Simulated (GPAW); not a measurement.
# Calculated records

## STM contrast on TiSi2N4 monolayer

The cell holds 7 atoms: 4 N, 2 Si and 1 Ti. Cell: a = 2.909 Å, b = 2.909 Å, c = 20.959 Å, α = 90.0°, β = 90.0°, γ = 120.0°. Vacuum lies along c.

```yaml
method: GPAW, PAW setups; slab in vacuum (and 1 further level or step)
program: GPAW 26.7.0
settings_of_one_run: mode pw, cutoff 500 eV, PBE, k mesh (12, 12), fermi-dirac smearing, smearing width 0.05 eV, nbands 200, dipole on, probe 4.8 Å, height 3.5 Å, vac 7 Å, STM (-1, 1) V
cost: 2 runs, 10 min in all on 1 thread of INTEL XEON PLATINUM 8581C at 2.30GHz (Emerald Rapids), shared host (the runs of this entry)
notes: The levels nearest the Fermi level on the mesh lie 1.37 eV apart, so the slab is gapped there: the smearing puts the Fermi level inside the gap, and from either face the ionisation energy is the work function plus 0.63 eV. Both are Kohn-Sham levels on the mesh, and semilocal gaps are too small, so the affinity tends to come out too large and the ionisation energy too small. The images are of Tersoff-Hamann type: an s-wave tip, no tip-sample forces, heights closer than in a microscope. The layer’s cell and atoms come from the relaxation; spin-orbit coupling and temperature are left out.
work_function_both_faces_fermi_level_placed_in_the_gap_by_the_smearing: 6.10 eV
ionisation_energy_from_the_upper_face_highest_filled_level_on_the_mesh: 6.74 eV
electron_affinity_from_the_upper_face_lowest_empty_kohn_sham_level_on_the_mesh: 5.37 eV
dipole_along_the_normal: 8.0e-5 e Å
corrugation_at_minus_1_v: 0.251 Å as printed, 0.20 Å or less without short-wave noise
corrugation_at_1_v: 0.193 Å
```

At -1 V GPAW's map carries short-wave noise, which can't be real at this height: without waves under 1.5 Å it spans 0.20 Å against 0.25 Å printed. The reading below uses the filtered value, which may still be too high. The tip height varies by 0.19 to 0.20 Å over the cell, much the same at every bias tried. Negative sample bias images filled states, positive bias empty ones.

[Logs are printed without paths, hosts, clocks, repeated set-up lines and the standing remarks that a program may print on its own settings, such as how far it seeks lower states.]

[Hosts, paths, dates, database ids (printed as entryN), source tags and the programs' standing remarks are cut or masked in the printed files.]
